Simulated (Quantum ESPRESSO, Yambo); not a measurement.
# P (buckled honeycomb monolayer): changed settings of a GW run in Yambo

A base run on P (buckled honeycomb monolayer), then changed inputs.

Main program and level: Yambo 5.3.0; PBE and many-body steps on it, plane waves.

## (1) The structure

The cell holds 2 atoms: 2 P. Cell: a = 3.283 Å, b = 3.283 Å, c = 14.000 Å, α = 90.0°, β = 90.0°, γ = 120.0°. Vacuum lies along c.

Structure file:

```
P
1.0
     3.28343    0.00000    0.00000
    -1.64172    2.84353    0.00000
     0.00000    0.00000   14.00000
P
2
Direct
  0.33333 0.66667 0.45565
  0.66667 0.33333 0.54435
```

The structure was relaxed with PBE. The runs that relaxed it are not among those shown.

## (2) Base

This step: Yambo 5.3.0; G0W0 on PBE, plane waves, norm-conserving pseudopotentials.

G0W0 replaces the xc potential by the self-energy, built once from these orbitals. Only a window of levels is corrected, while the sums run over the empty bands that the input names.

gw2.in

```
HF_and_locXC
gw0
dyson
ppa
em1d
rim_cut
rim_w
RandQpts= 3000000
RandGvec= 100 RL
CUTGeo= "slab z"
RandGvecW= 9 RL
EXXRLvcs= 36 Ry
VXCRLvcs= 144 Ry
Chimod= "HARTREE"
% BndsRnXp
 1 | 164 |
%
NGsBlkXp= 13 Ry
% LongDrXp
 1 | 1 | 0 |
%
% GbndRnge
 1 | 164 |
%
DysSolver= "n"
ExtendOut
PPAPntXp= 27.21138 eV
% QPkrange
 7 | 7 | 4 | 7 |
 4 | 4 | 4 | 7 |
 1 | 1 | 4 | 7 |
%
```

On the command line:

```
OMP_NUM_THREADS=1 mpirun -n 8 yambo -F gw2.in -J gw2 -C gw2 > gw2.log
```

Output:

```text
 Yambo, version 5.3.0

 [02] CORE Variables Setup
 =========================

  [... cell, symmetries and grids as in the set-up ...]

  [02.05] Energies & Occupations
  ==============================

  [X] === General ===
  [X] Electronic Temperature                        :  0.000000  0.000000 [eV K]
  [X] Bosonic    Temperature                        :  0.000000  0.000000 [eV K]
  [X] Finite Temperature mode                       : no
  [X] El. density                                   :  0.76504E+23 [cm-3]
  [X] Fermi Level                                   : -2.568510 [eV]

  [X] === Gaps and Widths ===
  [X] Conduction Band Min                           :  1.955189 [eV]
  [X] Valence Band Max                              :  0.000000 [eV]
  [X] Filled Bands                                  :   5
  [X] Empty Bands                                   :     6   347
  [X] Direct Gap                                    :  2.196718 [eV]
  [X] Direct Gap localized at k                     :   4
  [X] Indirect Gap                                  :  1.955189 [eV]
  [X] Indirect Gap between kpts                     :   7   4
  [X] Last valence band width                       :  1.697887 [eV]
  [X] 1st conduction band width                     :  1.800365 [eV]

 [03] Transferred momenta grid and indexing
 ==========================================

 IBZ Q-points                                      :  12
 BZ  Q-points                                      :   81

 K/Q-points units:
 rlu = crystal or reduced units; cc = cartesian coordinates; iku = interal k-units

 Q [ 1]         [rlu]:  0.000000  0.000000  0.000000
 Q [ 2]         [rlu]:  0.78743E-18  0.11111       0.0000
 Q [ 3]         [rlu]:  0.15749E-17  0.22222       0.0000
 Q [ 4]         [rlu]:  0.23623E-17  0.33333       0.0000
 Q [ 5]         [rlu]:  0.31497E-17  0.44444       0.0000
 Q [ 6]         [rlu]:  0.111111  0.111111  0.000000
 Q [ 7]         [rlu]:  0.111111  0.222222  0.000000
 Q [ 8]         [rlu]:  0.111111  0.333333  0.000000
 Q [ 9]         [rlu]:  0.111111  0.444444  0.000000
 Q [10]         [rlu]:  0.222222  0.222222  0.000000
 Q [11]         [rlu]:  0.222222  0.333333  0.000000
 Q [12]         [rlu]:  0.333333  0.333333  0.000000

 [04] Coloumb potential Random Integration (RIM)
 ===============================================

 Performing RIM of v_slab

  [04.01] RIM initialization
  ==========================

  * Diagonal components only detected *

  8 x (sBL volume)        :  0.027774 [a.u.]
  sBZ random points       :  3000000
  Points outside the sBZ  :  24000829
  RL volume               :  0.281209 [a.u.]
  Integrated volume       :  0.281199 [a.u.]

  [04.02] RIM integrals
  =====================

  Gamma point sphere radius             :  0.030506 [a.u.]
  Points outside the sphere             :  2398884
  [Int_sBZ(q=0) 1/q^2]*(Vol_sBZ)^(-1/3) =:  7.219170
                                 should be <:  7.795600

  Summary of Coulomb integrals for non-metallic bands |Q|[au] RIM/Bare

  Q [1] 0.100000E-4 0.926057 * Q [2] 0.129921 0.890942
  Q [6] 0.225030 0.983860 * Q [3] 0.259842 0.996177
  Q [7] 0.343739 1.007555 * Q [4] 0.389764 1.008879
  Q [10] 0.450060 1.008620 * Q [8] 0.468438 1.008403
  Q [5] 0.519685 1.007554 * Q [11] 0.566313 1.006673
  Q [9] 0.595374 1.006191 * Q [12] 0.675090 1.004959
  Non-periodic chartesian directions : none
  Optical renormalization            :  26.45617 [au]
  Polarizability dimension           : length

 [05] Coloumb potential CutOffslab
 =================================

 Cut directionsZ
 Slab Cutoff:Z
 Symmetry test passed : yes

 [WARNING] [Xp] User bands 1-164 break level degeneracy

 [06] Dipoles
 ============

  [06.01] Setup: observables and procedures
  =========================================

 [07] Dynamic Dielectric Matrix (PPA)
 ====================================

 [SLK-Inversion]  Pools        :  2
 [SLK-Inversion]  BLACS grid   :  2  2

 [WR./gw2//ndb.pp]---------------------------------------------------------------
[...]
[VXC] Plane waves :  25727
 [EXS] Plane waves :   3189

 QP @ state[ 1 ] K range:  1  1
 QP @ state[ 1 ] b range:   4   7
 QP @ state[ 2 ] K range:   4   4
 QP @ state[ 2 ] b range:   4   7
 QP @ state[ 3 ] K range:   7   7
 QP @ state[ 3 ] b range:   4   7

 [xc] Functional : Perdew, Burke & Ernzerhof(X)+Perdew, Burke & Ernzerhof(C)
 [xc] LIBXC used to calculate xc functional
  PP Number of Atomic Species                      :  1
  NLCC RL compoments                               :  25727
  PP Number of Atomic Species                      :  1
  NLCC RL compoments                               :  25727

 [xc] E_xc :  -3.333732 [Ha]
      E_xc :  -6.667465 [Ry]

  Local XC kind (lXC) : Perdew, Burke & Ernzerhof(X)+Perdew, Burke & Ernzerhof(C)
  Non-Local XC kind (nlXC) : Hartree-Fock

  Corrections @ K [1] :  [eV]
 <4|nlXC|4> = -14.46644 -0.67067E-17 <4|lXC|4> = -12.79585  0.000000
 <5|nlXC|5> = -14.46645  0.14034E-16 <5|lXC|5> = -12.79585  0.000000
 <6|nlXC|6> = -7.072300 -0.90428E-18 <6|lXC|6> = -11.92210  0.000000
 <7|nlXC|7> = -6.990333  0.12762E-17 <7|lXC|7> = -11.78608  0.000000

  Corrections @ K [4] :  [eV]
 <4|nlXC|4> = -14.80825  0.20850E-16 <4|lXC|4> = -12.38746  0.000000
 <5|nlXC|5> = -13.56651  0.24894E-16 <5|lXC|5> = -11.30243 -0.94408E-16
[...]
Corrections @ K [7] :  [eV]
[...]
<5|nlXC|5> = -13.37469  0.13161E-16 <5|lXC|5> = -11.07855  0.000000
 <6|nlXC|6> = -6.589085 -0.17798E-17 <6|lXC|6> = -10.70274  0.000000
 <7|nlXC|7> = -6.279274 -0.13264E-18 <7|lXC|7> = -11.21882  0.000000

 [09] Dyson equation: Newton solver
 ==================================

  [09.01] RIM-W interpolation
  ===========================

  [WARNING] RIM-W works only for 2D semiconductors with slab cutoff
  Found compatible q grid: 2D
  q_min[ 1 ]:  0.11111      0.16540E-11   0.0000     [rlu]
   0.111111  0.055556  0.000000 [iku]
  q_min[ 2 ]:  0.78743E-18  0.11111       0.0000     [rlu]
   0.11723E-10  0.11111       0.0000     [iku]
  G-vectors :   9
  G-vectors loaded:   61
  Number of interpolated frequencies:  2

  Evaluating coefficients q = 0
  Evaluating coefficients q = 0

  [09.02] RIM-W integrals
  =======================

  8 x (sBL volume)        :  0.027774 [a.u.]
  sBZ random points       :  3000000
  Points outside the sBZ  :  24000829
  RL volume               :  0.281209 [a.u.]
  Integrated volume       :  0.281199 [a.u.]

  [09.03] RIM integrals
  =====================

  Comparison between head Wc = W - v averages: < Wc > [au] RIM-W/RIM

   < -Wc [Q = 1] > 0.226412E-1 0.244077E-4 * < -Wc [Q = 2] > 0.004959 0.004846
   < -Wc [Q = 3] > 0.001076 0.001059 * < -Wc [Q = 4] > 0.388401E-3 0.384308E-3
   < -Wc [Q = 5] > 0.181187E-3 0.179904E-3 * < -Wc [Q = 6] > 0.001521 0.001495
   < -Wc [Q = 7] > 0.541352E-3 0.535687E-3 * < -Wc [Q = 8] > 0.242178E-3 0.240618E-3
   < -Wc [Q = 9] > 0.126168E-3 0.125674E-3 * < -Wc [Q = 10] > 0.272005E-3 0.270455E-3
   < -Wc [Q = 11] > 0.146912E-3 0.146452E-3 * < -Wc [Q = 12] > 0.894278E-4 0.892062E-4

  Comparison between head Wc = W - v averages: < Wc > [au] RIM-W/RIM

   < -Wc [G = 1,G`=0] > 0.226412E-1 0.244077E-4 * < -Wc [G = 2,G`=0] >-0.001152 0.000000
   < -Wc [G = 3,G`=0] >-0.001152 0.000000 * < -Wc [G = 4,G`=0] > 0.329105E-4  0.00000
   < -Wc [G = 5,G`=0] > 0.329140E-4  0.00000 * < -Wc [G = 6,G`=0] > 0.252683E-4  0.00000
   < -Wc [G = 7,G`=0] > 0.252616E-4  0.00000 * < -Wc [G = 8,G`=0] >-0.708651E-5  0.00000
   < -Wc [G = 9,G`=0] >-0.708602E-5  0.00000

 [10] G0W0 (W PPA)
 =================

 [  GW  ] Bands range     :    1  164
 [GW/PPA] G damping       :  0.100000 [eV]

 QP @ state[ 1 ] K range:  1  1
 QP @ state[ 1 ] b range:   4   7
 QP @ state[ 2 ] K range:   4   4
 QP @ state[ 2 ] b range:   4   7
 QP @ state[ 3 ] K range:   7   7
 QP @ state[ 3 ] b range:   4   7

  Sc/G bands                                       :    1  164
  Sc/G damping                                     :  0.100000 ev
  Sc bands terminator                              : no
  Sx RL components                                 :   3189

  QP @ state[ 1 ] K range                          :  1  1
  QP @ state[ 1 ] b range                          :   4   7
  QP @ state[ 2 ] K range                          :   4   4
  QP @ state[ 2 ] b range                          :   4   7
  QP @ state[ 3 ] K range                          :   7   7
  QP @ state[ 3 ] b range                          :   4   7
  GF energies kind                                 : Perdew, Burke & Ernzerhof(X)+Perdew, Burke & Ernzerhof(C)
  GF WF`s kind                                     : Perdew, Burke & Ernzerhof(X)+Perdew, Burke & Ernzerhof(C)
  Xs energies kind                                 : Perdew, Burke & Ernzerhof(X)+Perdew, Burke & Ernzerhof(C)
  Xs WF`s kind                                     : Perdew, Burke & Ernzerhof(X)+Perdew, Burke & Ernzerhof(C)

 [14] Game Over & Game summary
```

It took 11 min on 8 MPI ranks of Intel Xeon 6975P-C (Granite Rapids), shared host; peak memory 4.4 GiB.

Numbers from this step:

```yaml
g0w0_gap_on_the_points_computed: 3.355 eV
starting_gap_on_the_mesh: 1.955 eV
k_of_the_valence_top: 0, 0, 0
k_of_the_conduction_bottom: 0, 0.3333, 0
least_direct_g0w0_gap_on_the_computed_points: 3.699 eV
z_at_the_valence_top: 0.7530
z_at_the_conduction_bottom: 0.7627
```

The gap on the mesh goes from 1.96 eV to 3.36 eV, a correction of +1.40 eV.

## (3) Scissors in G

gw6.in, as its differences from gw2.in of step 2:

```diff
@@ -32 +32,4 @@
 %
+% GfnQP_E
+ 1.0 | 1.0 | 1.0 |
+%
```

On the command line:

```
OMP_NUM_THREADS=1 mpirun -n 8 yambo -F gw6.in -J gw6,gw2_W -C gw6 > gw6.log
```

Output:

```text
 Yambo, version 5.3.0

 [02] CORE Variables Setup
 =========================

  [... cell, symmetries and grids as in the set-up ...]

  [02.05] Energies & Occupations
  ==============================

  [X] === General ===
  [X] Electronic Temperature                        :  0.000000  0.000000 [eV K]
  [X] Bosonic    Temperature                        :  0.000000  0.000000 [eV K]
  [X] Finite Temperature mode                       : no
  [X] El. density                                   :  0.76504E+23 [cm-3]
  [X] Fermi Level                                   : -2.568510 [eV]

  [X] === Gaps and Widths ===
  [X] Conduction Band Min                           :  1.955189 [eV]
  [X] Valence Band Max                              :  0.000000 [eV]
  [X] Filled Bands                                  :   5
  [X] Empty Bands                                   :     6   347
  [X] Direct Gap                                    :  2.196718 [eV]
  [X] Direct Gap localized at k                     :   4
  [X] Indirect Gap                                  :  1.955189 [eV]
  [X] Indirect Gap between kpts                     :   7   4
  [X] Last valence band width                       :  1.697887 [eV]
  [X] 1st conduction band width                     :  1.800365 [eV]

 [03] Transferred momenta grid and indexing
 ==========================================

 IBZ Q-points                                      :  12
 BZ  Q-points                                      :   81

 K/Q-points units:
 rlu = crystal or reduced units; cc = cartesian coordinates; iku = interal k-units

 Q [ 1]         [rlu]:  0.000000  0.000000  0.000000
 Q [ 2]         [rlu]:  0.78743E-18  0.11111       0.0000
 Q [ 3]         [rlu]:  0.15749E-17  0.22222       0.0000
[...]
[G+QP] Last valence band width                    :  1.697887 [eV]
  [G+QP] 1st conduction band width                  :  1.800365 [eV]

  [coarse-grid] Minimum Bare Gap        [ev]:  1.955189
  [coarse-grid] Minimum Gap Correction  [ev]:  1.000000

  Eqp @ K [ 1]
  -14.06719  -6.36569  -0.36688  -0.10612  -0.10612   4.75555   4.91472   4.91472
    6.47465   6.81723   8.75157   9.54705  10.87470  10.87470  12.19879  12.83471
  Eqp @ K [ 2]
  -13.86925  -6.23989  -1.49798  -0.51512  -0.25496   4.39329   5.43189   6.05754
[...]
Eqp @ K [ 3]
[...]
Eqp @ K [ 8]
[...]
Eqp @ K [ 9]
[...]
8.43301  10.18728  10.72182  10.82090  11.62267  12.68926  13.02783  13.57267
    9.30958  10.67322  10.67322  11.02036  12.36648  12.36648  12.73732  13.10580

 [07] Dipoles
 ============

  [07.01] Setup: observables and procedures
  =========================================

 [08] Dynamic Dielectric Matrix (PPA)
 ====================================

  Sc/G bands                                       :    1  164
  Sc/G damping                                     :  0.100000 ev
  Sc bands terminator                              : no
  Sx RL components                                 :   3189

  QP @ state[ 1 ] K range                          :  1  1
  QP @ state[ 1 ] b range                          :   4   7
  QP @ state[ 2 ] K range                          :   4   4
  QP @ state[ 2 ] b range                          :   4   7
  QP @ state[ 3 ] K range                          :   7   7
  QP @ state[ 3 ] b range                          :   4   7
  GF energies kind                                 : Perdew, Burke & Ernzerhof(X)+Perdew, Burke & Ernzerhof(C)+ user defined corrections @E
  GF WF`s kind                                     : Perdew, Burke & Ernzerhof(X)+Perdew, Burke & Ernzerhof(C)
  Xs energies kind                                 : Perdew, Burke & Ernzerhof(X)+Perdew, Burke & Ernzerhof(C)
  Xs WF`s kind                                     : Perdew, Burke & Ernzerhof(X)+Perdew, Burke & Ernzerhof(C)

 [15] Game Over & Game summary
```

Elapsed: 8.6 min, on 8 MPI ranks; peak memory 3.4 GiB.

This step gave:

- G0W0 gap on the points computed: 3.484 eV
- starting gap on the mesh: 1.955 eV
- k of the valence top: 0, 0, 0
- k of the conduction bottom: 0, 0.3333, 0
- least direct G0W0 gap on the computed points: 3.834 eV
- Z at the valence top: 0.7566
- Z at the conduction bottom: 0.7847

The program's own table gives 3.700 eV, which is too large where the input levels are shifted: this version takes Σc at the unshifted level E₀, yet steps from the shifted one. The value above is the Newton step from E₀, E₀ + Z(Σc + Σx − Vxc), rebuilt from the printed columns.

## (4) More G vectors in the random integration

gw7.in, as its differences from gw6.in of step 3:

```diff
@@ -8,3 +8,3 @@
 RandQpts= 3000000
-RandGvec= 100 RL
+RandGvec= 200 RL
 CUTGeo= "slab z"
@@ -32,4 +32 @@
 %
-% GfnQP_E
- 1.0 | 1.0 | 1.0 |
-%
```

On the command line:

```
OMP_NUM_THREADS=1 mpirun -n 8 yambo -F gw7.in -J gw7,gw2_W -C gw7 > gw7.log
```

Output:

```text
 Yambo, version 5.3.0

 [02] CORE Variables Setup
 =========================

  [... cell, symmetries and grids as in the set-up ...]

  [02.05] Energies & Occupations
  ==============================

  [X] === General ===
  [X] Electronic Temperature                        :  0.000000  0.000000 [eV K]
  [X] Bosonic    Temperature                        :  0.000000  0.000000 [eV K]
  [X] Finite Temperature mode                       : no
  [X] El. density                                   :  0.76504E+23 [cm-3]
[...]
QP @ state[ 2 ] b range                          :   4   7
  QP @ state[ 3 ] K range                          :   7   7
  QP @ state[ 3 ] b range                          :   4   7
  GF energies kind                                 : Perdew, Burke & Ernzerhof(X)+Perdew, Burke & Ernzerhof(C)
  GF WF`s kind                                     : Perdew, Burke & Ernzerhof(X)+Perdew, Burke & Ernzerhof(C)
  Xs energies kind                                 : Perdew, Burke & Ernzerhof(X)+Perdew, Burke & Ernzerhof(C)
  Xs WF`s kind                                     : Perdew, Burke & Ernzerhof(X)+Perdew, Burke & Ernzerhof(C)

 [14] Game Over & Game summary
```

Elapsed: 7.9 min, on 8 MPI ranks; peak memory 3.5 GiB; 60 min of CPU time.

Numbers from this step:

* G0W0 gap on the points computed: 3.355 eV
* starting gap on the mesh: 1.955 eV
* k of the valence top: 0, 0, 0
* k of the conduction bottom: 0, 0.3333, 0
* least direct G0W0 gap on the computed points: 3.699 eV

Against G0W0 in Yambo (9×9×1 mesh, 164 bands, screening to 176.9 eV, Godby-Needs plasmon pole), the gap moves by +0.0002 eV.

(Part 1 of 2 ends here.)

[Paths, hosts, dates, memory and timing lines, banners, echoed tables and standing remarks are left out of the program output.]

[Logs are printed without paths, hosts, clocks, repeated set-up lines and the standing remarks that a program may print on its own settings, such as how far it seeks lower states.]

[Runs of the session that timed out or met a known fault of the program may be left out.]

[Hosts, paths, dates, database ids (printed as entryN), source tags and the programs' standing remarks are cut or masked in the printed files.]

[This study's Quantum ESPRESSO runs used version 7.5.]
